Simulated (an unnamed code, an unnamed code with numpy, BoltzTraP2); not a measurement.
# Band extrema and thermoelectric coefficients of Ca2SeO (invented, started as CuAu-ordered zincblende), part 3 of 3

How do electrons and holes move in Ca2SeO (invented, started as CuAu-ordered zincblende)? Find the band edges, their curvature and the transport coefficients against doping.

unnamed code; DFT PBEsol, scalar-relativistic, plane waves, PAW.

So far, gap on the ground-state mesh (eV): step 2 (a first look on a coarse mesh) 2.17; step 3 (relaxing cell and atoms, k-mesh 6×6×4) 1.83; step 4 (relaxing cell and atoms, k-mesh 6×6×8, smearing width 0.02 eV) 1.83; step 7 (k-mesh 6×6×8, smearing width 0.01 eV, other band count) 1.83.

**8. Boltzmann transport at constant relaxation time**

The bands are interpolated by star functions and summed on a fine mesh. With rigid bands and one relaxation time τ, the Seebeck coefficient is free of τ and the conductivities scale with it.

This step: DFT PBEsol, scalar-relativistic, plane waves, PAW (unnamed code with numpy post-processing).

This step gave:

- hole density-of-states mass at 300 K: 0.801 m_e, all valleys
- electron density-of-states mass at 300 K: 0.461 m_e, all valleys; rough where light
- gap used: 1.827 eV

Rigid bands, constant relaxation time; rows that the mesh does not resolve are left out; y agrees with x. Transport, by row, the first 40 of 48 rows:

| T (K) | doping (cm^-3, + holes) | mu - E_VBM (eV) | S x (uV/K) | S z (uV/K) | sigma/tau x (1/(Ω m s)) | sigma/tau z (1/(Ω m s)) | kappa_e/tau x (W/(m K s)) | kappa_e/tau z (W/(m K s)) | S² sigma/tau x (W/(m K² s)) | S² sigma/tau z (W/(m K² s)) | R_H, B along z (cm³/C) | Lorenz number (1e-8 V²/K²) | conductivity mass (m_e) | minority/majority carriers | mean S with tau ~ 1/DOS (uV/K) |
| --- | --- | --- | --- | --- | --- | --- | --- | --- | --- | --- | --- | --- | --- | --- | --- |
| 300 | -1.00e21 | 2.452 | -17.3 | -17.1 | 2.60e19 | 9.74e19 | 1.89e14 | 7.14e14 | 7.76e9 | 2.85e10 | -0.00614 | 2.44 | 0.565 | 1.20e-43 | -6.4 |
| 300 | -3.00e20 | 2.139 | -35.7 | -33.3 | 9.11e18 | 3.60e19 | 6.53e13 | 2.57e14 | 1.16e10 | 3.99e10 | -0.0208 | 2.39 | 0.468 | 7.00e-38 | -16.5 |
| 300 | -1.00e20 | 1.984 | -66.3 | -64.1 | 3.31e18 | 1.38e19 | 2.26e13 | 9.37e13 | 1.46e10 | 5.66e10 | -0.0625 | 2.27 | 0.415 | 8.30e-35 | -37.5 |
| 300 | -3.00e19 | 1.893 | -127.8 | -125.9 | 1.05e18 | 4.47e18 | 6.53e12 | 2.75e13 | 1.71e10 | 7.08e10 | -0.208 | 2.06 | 0.386 | 9.40e-33 | -89.3 |
| 300 | -1.00e19 | 1.845 | -204.9 | -203.3 | 3.57e17 | 1.53e18 | 2.09e12 | 8.81e12 | 1.50e10 | 6.34e10 | -0.625 | 1.93 | 0.376 | 1.90e-31 | -161.2 |
| 300 | -3.00e18 | 1.806 | -301.5 | -300.6 | 1.08e17 | 4.65e17 | 6.13e11 | 2.57e12 | 9.85e9 | 4.20e10 | -2.08 | 1.86 | 0.372 | 2.80e-30 | -255.3 |
| 300 | -1.00e18 | 1.775 | -394.1 | -393.5 | 3.62e16 | 1.55e17 | 2.03e11 | 8.48e11 | 5.62e9 | 2.40e10 | -6.24 | 1.83 | 0.371 | 2.70e-29 | -347.1 |
| 300 | -1.00e17 | 1.715 | -591.5 | -591.1 | 3.63e15 | 1.55e16 | 2.02e10 | 8.43e10 | 1.27e9 | 5.43e9 | -62.4 | 1.82 | 0.371 | 2.80e-27 | -544.2 |
| 300 | 1.00e17 | 0.1342 | 677.5 | 647.5 | 2.16e15 | 5.86e15 | 1.43e10 | 2.75e10 | 9.93e8 | 2.46e9 | 63.7 | 1.83 | 0.83 | 2.80e-27 | 590.8 |
| 300 | 1.00e18 | 0.0743 | 479.8 | 449.6 | 2.16e16 | 5.84e16 | 1.43e11 | 2.74e11 | 4.97e9 | 1.18e10 | 6.37 | 1.84 | 0.832 | 2.80e-29 | 393.1 |
| 300 | 3.00e18 | 0.0451 | 386.6 | 356 | 6.46e16 | 1.74e17 | 4.28e11 | 8.20e11 | 9.65e9 | 2.20e10 | 2.12 | 1.85 | 0.838 | 3.00e-30 | 300 |
| 300 | 1.00e19 | 0.0111 | 287.8 | 256.1 | 2.13e17 | 5.60e17 | 1.43e12 | 2.71e12 | 1.76e10 | 3.68e10 | 0.637 | 1.88 | 0.857 | 2.40e-31 | 201.5 |
| 300 | 3.00e19 | -0.0249 | 205.5 | 171.3 | 6.23e17 | 1.55e18 | 4.33e12 | 7.86e12 | 2.63e10 | 4.54e10 | 0.212 | 1.97 | 0.908 | 2.00e-32 | 119.8 |
| 300 | 1.00e20 | -0.0776 | 134.1 | 94.3 | 1.96e18 | 4.08e18 | 1.50e13 | 2.36e13 | 3.52e10 | 3.63e10 | 0.0639 | 2.23 | 1.06 | 7.80e-34 | 48.2 |
| 300 | 3.00e20 | -0.1467 | 102.9 | 53.7 | 5.38e18 | 7.86e18 | 4.76e13 | 5.69e13 | 5.69e10 | 2.26e10 | 0.0219 | 2.73 | 1.36 | 1.80e-35 | 3.8 |
| 300 | 1.00e21 | -0.2371 | 96.9 | 58.4 | 1.76e19 | 1.48e19 | 1.36e14 | 1.15e14 | 1.65e11 | 5.05e10 | 0.00815 | 2.58 | 1.69 | 1.60e-37 | -5.7 |
| 600 | -1.00e21 | 2.447 | -34.4 | -34.6 | 2.58e19 | 9.71e19 | 3.68e14 | 1.40e15 | 3.07e10 | 1.16e11 | -0.00614 | 2.39 | 0.568 | 2.10e-22 | -13 |
| 600 | -3.00e20 | 2.131 | -69.6 | -65.5 | 9.00e18 | 3.54e19 | 1.23e14 | 4.80e14 | 4.36e10 | 1.52e11 | -0.0208 | 2.26 | 0.475 | 3.20e-19 | -35.1 |
| 600 | -1.00e20 | 1.969 | -122.9 | -118.7 | 3.23e18 | 1.33e19 | 4.09e13 | 1.64e14 | 4.88e10 | 1.87e11 | -0.0626 | 2.07 | 0.428 | 2.20e-17 | -78.6 |
| 600 | -3.00e19 | 1.862 | -205.3 | -201.6 | 1.01e18 | 4.23e18 | 1.19e13 | 4.82e13 | 4.26e10 | 1.72e11 | -0.209 | 1.92 | 0.406 | 5.90e-16 | -155.2 |
| 600 | -1.00e19 | 1.791 | -292.8 | -289.3 | 3.41e17 | 1.44e18 | 3.89e12 | 1.58e13 | 2.93e10 | 1.20e11 | -0.626 | 1.86 | 0.399 | 6.90e-15 | -240.4 |
| 600 | -3.00e18 | 1.723 | -393.9 | -390.5 | 1.03e17 | 4.34e17 | 1.16e12 | 4.72e12 | 1.60e10 | 6.62e10 | -2.09 | 1.83 | 0.396 | 8.50e-14 | -340.6 |
| 600 | -1.00e18 | 1.665 | -487.8 | -484.4 | 3.44e16 | 1.45e17 | 3.85e11 | 1.57e12 | 8.17e9 | 3.40e10 | -6.26 | 1.82 | 0.396 | 7.90e-13 | -434.2 |
| 600 | -1.00e17 | 1.545 | -685.8 | -682.5 | 3.44e15 | 1.45e16 | 3.85e10 | 1.57e11 | 1.62e9 | 6.76e9 | -62.6 | 1.82 | 0.395 | 8.00e-11 | -632.2 |
| 600 | 1.00e17 | 0.3429 | 847.3 | 766.1 | 1.88e15 | 3.35e15 | 3.61e10 | 3.52e10 | 1.35e9 | 1.96e9 | 69.6 | 2.52 | 1.19 | 8.00e-11 | 697.5 |
| 600 | 1.00e18 | 0.2237 | 649.1 | 567.9 | 1.88e16 | 3.34e16 | 3.61e11 | 3.52e11 | 7.93e9 | 1.08e10 | 6.96 | 2.52 | 1.19 | 7.90e-13 | 499.3 |
| 600 | 3.00e18 | 0.1666 | 555.1 | 473.7 | 5.64e16 | 9.97e16 | 1.08e12 | 1.05e12 | 1.74e10 | 2.24e10 | 2.32 | 2.52 | 1.19 | 8.80e-14 | 405.1 |
| 600 | 1.00e19 | 0.1033 | 453.4 | 371.7 | 1.88e17 | 3.27e17 | 3.60e12 | 3.49e12 | 3.85e10 | 4.52e10 | 0.698 | 2.54 | 1.2 | 7.70e-15 | 302.8 |
| 600 | 3.00e19 | 0.0434 | 364.4 | 281.8 | 5.58e17 | 9.39e17 | 1.07e13 | 1.03e13 | 7.41e10 | 7.45e10 | 0.234 | 2.57 | 1.23 | 8.10e-16 | 212.1 |
| 600 | 1.00e20 | -0.028 | 278 | 193.2 | 1.82e18 | 2.74e18 | 3.47e13 | 3.24e13 | 1.40e11 | 1.02e11 | 0.0716 | 2.66 | 1.33 | 6.10e-17 | 120.4 |
| 600 | 3.00e20 | -0.1041 | 218.1 | 133.8 | 5.24e18 | 6.24e18 | 9.49e13 | 8.29e13 | 2.49e11 | 1.12e11 | 0.0252 | 2.72 | 1.52 | 4.70e-18 | 51.8 |
| 600 | 1.00e21 | -0.2022 | 167.6 | 100.1 | 1.67e19 | 1.32e19 | 2.49e14 | 1.77e14 | 4.68e11 | 1.33e11 | 0.0085 | 2.42 | 1.82 | 2.10e-19 | 8.1 |
| 900 | -1.00e21 | 2.439 | -51.1 | -51.5 | 2.55e19 | 9.63e19 | 5.25e14 | 2.02e15 | 6.66e10 | 2.55e11 | -0.00612 | 2.31 | 0.574 | 5.00e-15 | -19.7 |
| 900 | -3.00e20 | 2.116 | -100.3 | -95.9 | 8.84e18 | 3.46e19 | 1.71e14 | 6.71e14 | 8.89e10 | 3.18e11 | -0.0208 | 2.15 | 0.485 | 1.10e-12 | -55.7 |
| 900 | -1.00e20 | 1.942 | -166.7 | -161.5 | 3.14e18 | 1.27e19 | 5.69e13 | 2.25e14 | 8.73e10 | 3.32e11 | -0.0627 | 1.98 | 0.445 | 3.00e-11 | -114.2 |
| 900 | -3.00e19 | 1.812 | -257.5 | -252.4 | 9.71e17 | 3.99e18 | 1.68e13 | 6.67e13 | 6.44e10 | 2.54e11 | -0.209 | 1.88 | 0.427 | 5.40e-10 | -201.2 |
| 900 | -1.00e19 | 1.716 | -348 | -343 | 3.27e17 | 1.35e18 | 5.56e12 | 2.21e13 | 3.96e10 | 1.59e11 | -0.627 | 1.84 | 0.422 | 5.60e-9 | -290.5 |
| 900 | -3.00e18 | 1.619 | -450.2 | -445.3 | 9.85e16 | 4.07e17 | 1.66e12 | 6.62e12 | 2.00e10 | 8.07e10 | -2.09 | 1.83 | 0.42 | 6.50e-8 | -392.3 |
| 900 | -1.00e18 | 1.532 | -544.5 | -539.5 | 3.28e16 | 1.36e17 | 5.54e11 | 2.20e12 | 9.74e9 | 3.96e10 | -6.27 | 1.82 | 0.419 | 5.90e-7 | -486.4 |
| 900 | -1.00e17 | 1.353 | -742.6 | -737.7 | 3.29e15 | 1.36e16 | 5.59e10 | 2.21e11 | 1.81e9 | 7.40e9 | -62.7 | 1.83 | 0.419 | 6.00e-5 | -684.5 |

Mean of the diagonal. Table of Seebeck coefficient by p-type doping:

| p-type doping (cm^-3) | 300 K (μV/K) | 600 K (μV/K) | 900 K (μV/K) |
| --- | --- | --- | --- |
| 1.0e17 | 668 | 820 | 932 |
| 1.0e18 | 470 | 622 | 734 |
| 3.0e18 | 376 | 528 | 640 |
| 1.0e19 | 277 | 426 | 537 |
| 3.0e19 | 194 | 337 | 444 |
| 1.0e20 | 121 | 250 | 347 |
| 3.0e20 | 86.5 | 190 | 267 |
| 1.0e21 | 84.1 | 145 | 193 |

The density of states has structure finer than the step of the table below, so its rows give means over 0.2 eV, whole bins alone (the curve runs from -1.5 to 3.32 eV). Peaks (eV: height): -0.82: 4.76, -0.54: 6.77.

Table of density of states by energy, zero at the valence-band maximum; means over each step:

energy (eV), density of states (states/eV/cell) and a bar:
```
     -1.4        7.5 ##############################
     -1.2        4.3 #################
     -1.0        3.7 ###############
     -0.8        4.3 #################
     -0.6        5.2 #####################
     -0.4        4.1 ################
     -0.2        0.7 ###
      0.0        0.1 
      0.2        0.0 
      0.4        0.0 
      0.6        0.0 
      0.8        0.0 
      1.0        0.0 
      1.2        0.0 
      1.4        0.0 
      1.6        0.0 
      1.8        0.0 
      2.0        0.1 
      2.2        0.2 #
      2.4        0.2 #
      2.6        0.3 #
      2.8        0.4 ##
      3.0        0.6 ##
      3.2        0.8 ###
```

Settings: bands on 12×12×14 points, 1445 star functions (5 a point), sums on 70×70×81; no shift of the gap.

The thermal density-of-states mass of electrons, 0.46 mₑ, agrees with 0.46 mₑ from the curvature and the valley count.

**9. BoltzTraP2**

BoltzTraP2 reads the same dense bands, as an independent check.

This step: DFT PBEsol, scalar-relativistic, plane waves, PAW; rigid bands, constant relaxation time (BoltzTraP2 26.3.1).

Started as:

```bash
$ btp2 -vv -n 2 interpolate -m 5 -e -0.1 -E 0.1 boltztrap.boltztrap
$ btp2 -vv -n 2 integrate interpolation.bt2 200:900:200
```

Numbers of over 12 decimals in the logs are rounded to 6 here.

Output:

```text
[... loader messages cut ...]
INFO    │ successfully loaded a VASP calculation
INFO    │ Fermi energy: 0.287879
INFO    │ Number of independent second-order linear response tensors: 2
INFO    │ Nvalence (before BANDANA) = 42.0
INFO    │ BANDANA output
INFO    │ 15 0.117553 0.201219 True
INFO    │ 16 0.140772 0.204483 True
INFO    │ 17 0.169192 0.222573 True
INFO    │ 18 0.183649 0.246700 True
INFO    │ 19 0.196040 0.246700 True
INFO    │ 20 0.197190 0.254301 True
INFO    │ 21 0.321457 0.416552 True
INFO    │ 22 0.367669 0.460782 True
INFO    │ 23 0.372168 0.465972 True
INFO    │ 24 0.382715 0.472266 True
INFO    │ Nvalence (after BANDANA chops off low and high lying bands) = 12.0
INFO    │ there are 224 irreducible k points in the input
INFO    │ 1120 irreducible k points have been requested
INFO    │ 16 unique rotations
INFO    │ 17920 total k points in the sphere
INFO    │ 1365 irreducible k points have been generated
INFO    │ the interpolation took 0.168 s
INFO    │ about to save the results to <dir>
INFO    │ saving the results took 0.0781 s
INFO    │ successfully loaded a BT2 calculation
INFO    │ Fermi energy: 0.287879
INFO    │ sucessfully loaded interpolation.bt2
INFO    │ rebuilding the bands took 0.336 s
INFO    │ computing the DOS took 0.161 s
INFO    │ smoothing the DOS took 0.000783 s
INFO    │ Temperatures: [200. 400. 600. 800.]
INFO    │ Fermi level from DFT: 0.287879
INFO    │ Refined Fermi level: 0.287823
INFO    │ Intrinsic chemical potential for each T: [0.28782254 0.28782254 0.28782254 0.28782254]
INFO    │ Chemical potentials: [0.1409716  0.14128809 0.14160458 0.14192107 0.14223756 0.14255405
INFO    │  ...
INFO    │ computing the FD moments took 0.434 s
INFO    │ trace output file: interpolation.trace
INFO    │ conductivity/seebeck output file: interpolation.condtens
INFO    │ Hall coefficient output file: interpolation.halltens
INFO    │ JSON output file: interpolation.btj
```

It took 5 s on 2 threads of Intel Xeon Platinum 8488C (Sapphire Rapids), shared host; peak memory 0.57 GiB; 5.4 s of CPU time.

Resolved: 1.6 or more steps of the interpolation mesh to the thermal or Fermi wavevector, and some 400 points in the thermal shell; interpolated between the rows of .condtens and .halltens to the stated doping; y agrees with x. Transport, by row, the first 40 of 48 rows:

| T (K) | doping (cm^-3, + holes) | mu - E_VBM (eV) | S x (uV/K) | S z (uV/K) | sigma/tau x (1/(Ω m s)) | sigma/tau z (1/(Ω m s)) | kappa_e/tau x (W/(m K s)) | kappa_e/tau z (W/(m K s)) | R_H xyz, B along z (cm³/C) | resolved by the mesh |
| --- | --- | --- | --- | --- | --- | --- | --- | --- | --- | --- |
| 200 | -1.00e21 | 2.454 | -25.1 | -10.7 | 2.56e19 | 9.21e19 | 1.30e14 | 4.92e14 | -0.00628 | no |
| 200 | -3.00e20 | 2.142 | -25.6 | -39.4 | 8.86e18 | 3.54e19 | 4.54e13 | 1.70e14 | -0.0213 | no |
| 200 | -1.00e20 | 1.99 | -45.1 | -63.5 | 3.39e18 | 1.48e19 | 1.61e13 | 6.05e13 | -0.0612 | no |
| 200 | -3.00e19 | 1.899 | -89.4 | -58.6 | 1.05e18 | 5.25e18 | 4.34e12 | 1.74e13 | -0.212 | no |
| 200 | -1.00e19 | 1.857 | -157.4 | -194.8 | 3.70e17 | 1.68e18 | 1.49e12 | 3.10e12 | -0.61 | no |
| 200 | -1.00e18 | 1.802 | -331.3 | -456.8 | 3.52e16 | 9.20e16 | 1.53e11 | 1.46e11 | -6.56 | no |
| 200 | 1.00e18 | 0.0365 | 409.6 | 412.4 | 2.37e16 | 6.81e16 | 9.28e10 | 1.69e11 | 6.13 | no |
| 200 | 1.00e19 | -0.0081 | 222.5 | 205.9 | 2.28e17 | 6.90e17 | 9.24e11 | 2.01e12 | 0.618 | no |
| 200 | 3.00e19 | -0.0366 | 147.3 | 120.4 | 6.42e17 | 1.78e18 | 2.76e12 | 7.06e12 | 0.212 | no |
| 200 | 1.00e20 | -0.0852 | 89.5 | 57 | 1.93e18 | 4.71e18 | 9.56e12 | 1.65e13 | 0.0656 | no |
| 200 | 3.00e20 | -0.1546 | 61.5 | 34 | 5.49e18 | 8.51e18 | 2.83e13 | 3.57e13 | 0.0206 | no |
| 200 | 1.00e21 | -0.2439 | 68.1 | 42.2 | 1.78e19 | 1.53e19 | 8.93e13 | 7.61e13 | 0.00808 | yes |
| 400 | -1.00e21 | 2.451 | -24.9 | -20.4 | 2.61e19 | 9.59e19 | 2.50e14 | 9.65e14 | -0.00613 | yes |
| 400 | -3.00e20 | 2.137 | -47.1 | -48.4 | 9.02e18 | 3.56e19 | 8.64e13 | 3.36e14 | -0.0209 | no |
| 400 | -1.00e20 | 1.982 | -89.1 | -90.7 | 3.31e18 | 1.39e19 | 2.90e13 | 1.13e14 | -0.062 | no |
| 400 | -3.00e19 | 1.885 | -157.9 | -147.3 | 1.02e18 | 4.46e18 | 8.45e12 | 3.68e13 | -0.211 | no |
| 400 | -1.00e19 | 1.83 | -239.3 | -240.5 | 3.49e17 | 1.52e18 | 2.74e12 | 9.98e12 | -0.631 | no |
| 400 | -1.00e18 | 1.742 | -430.5 | -447.5 | 3.50e16 | 1.43e17 | 2.71e11 | 8.43e11 | -6.34 | no |
| 400 | 1.00e18 | 0.1183 | 536.9 | 491.8 | 2.05e16 | 4.95e16 | 2.14e11 | 3.00e11 | 6.46 | yes |
| 400 | 1.00e19 | 0.0362 | 343.5 | 295.7 | 2.03e17 | 4.80e17 | 2.16e12 | 3.03e12 | 0.648 | yes |
| 400 | 3.00e19 | -0.0073 | 258.8 | 207.2 | 5.96e17 | 1.34e18 | 6.53e12 | 9.04e12 | 0.217 | yes |
| 400 | 1.00e20 | -0.0656 | 184.1 | 125 | 1.90e18 | 3.64e18 | 2.22e13 | 2.83e13 | 0.0662 | no |
| 400 | 3.00e20 | -0.1358 | 144.9 | 81.7 | 5.40e18 | 7.37e18 | 6.63e13 | 7.13e13 | 0.023 | yes |
| 400 | 1.00e21 | -0.2276 | 122.3 | 72.8 | 1.74e19 | 1.46e19 | 1.81e14 | 1.45e14 | 0.00825 | yes |
| 600 | -1.00e21 | 2.447 | -35 | -33.7 | 2.59e19 | 9.66e19 | 3.67e14 | 1.41e15 | -0.00612 | yes |
| 600 | -3.00e20 | 2.131 | -69.4 | -66.2 | 8.99e18 | 3.53e19 | 1.23e14 | 4.82e14 | -0.0208 | no |
| 600 | -1.00e20 | 1.97 | -124 | -120.2 | 3.24e18 | 1.34e19 | 4.05e13 | 1.62e14 | -0.0623 | no |
| 600 | -3.00e19 | 1.862 | -206.3 | -200.7 | 1.00e18 | 4.25e18 | 1.19e13 | 4.92e13 | -0.21 | yes |
| 600 | -1.00e19 | 1.791 | -293.2 | -290.2 | 3.39e17 | 1.44e18 | 3.92e12 | 1.55e13 | -0.631 | yes |
| 600 | -1.00e18 | 1.665 | -487.7 | -488.4 | 3.41e16 | 1.43e17 | 3.90e11 | 1.48e12 | -6.32 | yes |
| 600 | 1.00e18 | 0.2238 | 649 | 567 | 1.88e16 | 3.36e16 | 3.60e11 | 3.53e11 | 6.98 | yes |
| 600 | 1.00e19 | 0.1033 | 453.5 | 370.6 | 1.87e17 | 3.29e17 | 3.60e12 | 3.51e12 | 0.7 | yes |
| 600 | 3.00e19 | 0.0435 | 364.7 | 280.6 | 5.56e17 | 9.45e17 | 1.07e13 | 1.04e13 | 0.235 | yes |
| 600 | 1.00e20 | -0.028 | 278.6 | 192.3 | 1.81e18 | 2.74e18 | 3.46e13 | 3.27e13 | 0.0719 | yes |
| 600 | 3.00e20 | -0.1041 | 218.5 | 133.9 | 5.24e18 | 6.23e18 | 9.45e13 | 8.33e13 | 0.0252 | yes |
| 600 | 1.00e21 | -0.2021 | 167.4 | 100.1 | 1.67e19 | 1.33e19 | 2.49e14 | 1.76e14 | 0.00849 | yes |
| 800 | -1.00e21 | 2.442 | -45.9 | -45.8 | 2.57e19 | 9.65e19 | 4.75e14 | 1.83e15 | -0.00611 | yes |
| 800 | -3.00e20 | 2.122 | -90.3 | -86 | 8.90e18 | 3.49e19 | 1.56e14 | 6.12e14 | -0.0208 | yes |
| 800 | -1.00e20 | 1.953 | -153.9 | -148.6 | 3.18e18 | 1.30e19 | 5.14e13 | 2.05e14 | -0.0625 | no |
| 800 | -3.00e19 | 1.831 | -242.8 | -237.2 | 9.81e17 | 4.09e18 | 1.52e13 | 6.10e13 | -0.21 | yes |

Where its mesh resolves the carriers it lies within 2 µV/K of the own sums, in the mean over directions.

**10. Transport again, with the gap or the interpolation changed**

Another number of star functions tests whether the interpolation has settled.

This step: DFT PBEsol, scalar-relativistic, plane waves, PAW (unnamed code with numpy post-processing).

Numbers from this step:

| Item | Value |
| --- | --- |
| hole density-of-states mass at 300 K | 0.81 m_e, all valleys |
| electron density-of-states mass at 300 K | 0.465 m_e, all valleys; rough where light |

Mean of the diagonal. Seebeck coefficient against n-type doping:

| n-type doping (cm^-3) | 300 K (μV/K) | 600 K (μV/K) | 900 K (μV/K) |
| --- | --- | --- | --- |
| 1.0e17 | -592 | -684 | -741 |
| 1.0e18 | -394 | -486 | -543 |
| 3.0e18 | -301 | -392 | -448 |
| 1.0e19 | -204 | -291 | -346 |
| 3.0e19 | - | -204 | -256 |
| 1.0e20 | -65.1 | -121 | -165 |
| 3.0e20 | -34.8 | -68.1 | -98.7 |
| 1.0e21 | -17.9 | -34.6 | -51.3 |

Mean of the diagonal. Table of Seebeck coefficient by p-type doping:

| p-type doping (cm^-3) | 300 K (μV/K) | 600 K (μV/K) | 900 K (μV/K) |
| --- | --- | --- | --- |
| 1.0e17 | 666 | 820 | 932 |
| 1.0e18 | 468 | 622 | 734 |
| 3.0e18 | 375 | 528 | 640 |
| 1.0e19 | 276 | 426 | 537 |
| 3.0e19 | 193 | 337 | 444 |
| 1.0e20 | 121 | 250 | 347 |
| 3.0e20 | 86.6 | 190 | 267 |
| 1.0e21 | 84.1 | 145 | 193 |

Settings: bands on 12×12×14 points, 619 star functions (2 a point), sums on 50×50×60; no shift of the gap.

For p-type 1e18 cm⁻³ at 900 K the Seebeck coefficient goes from 734 to 734 µV/K.

**11. Results**

```json
{"gap": "1.827 eV, direct", "valence-band maximum": "Γ", "conduction-band minimum": "Γ", "electron masses (mₑ)": "0.179, 0.734, 0.734", "hole masses (mₑ)": "0.261, 1.04, 1.04", "Seebeck coefficient at 300 K, n-type 1e19 cm⁻³ (x, y, z)": "-205, -205, -203 µV/K", "Seebeck coefficient at 300 K, p-type 1e19 cm⁻³ (x, y, z)": "288, 288, 256 µV/K"}
```

**Reading.** Ca2SeO (invented, started as CuAu-ordered zincblende) has a direct gap of 1.83 eV at this level, from Γ to Γ, with conductivity masses of 0.36 mₑ (from the curvature) for electrons and 0.52 mₑ for holes. The conduction valley is strongly anisotropic: its heaviest mass is 4.1 times its lightest. At 1e20 cm⁻³ and 300 K the power factor over τ is larger for holes, by a factor of 1.2; equal relaxation times are assumed, which favours heavy bands. BoltzTraP2 and the finer own interpolation differ by 0 µV/K in the median over 10 shared points, 1 at most. Between 1e17 and 1e18 cm⁻³ the Seebeck coefficient of holes falls by 198 µV/K, the (k/e) ln 10 = 198 µV/K a decade of a non-degenerate gas. Semilocal functionals usually give gaps that are too small, and light masses that are too light along with them. Spin–orbit coupling is left out, which can shift and split bands of the heavier elements. The structure was built on a prototype and is not known to exist; its stability against other structures was not tested.

[Launcher and loader lines and one remark on files are left out of these logs.]

[Logs are printed without paths, hosts, clocks, repeated set-up lines and the standing remarks that a program may print on its own settings, such as how far it seeks lower states.]

[Hosts, paths, dates, database ids (printed as entryN), source tags and the programs' standing remarks are cut or masked in the printed files.]
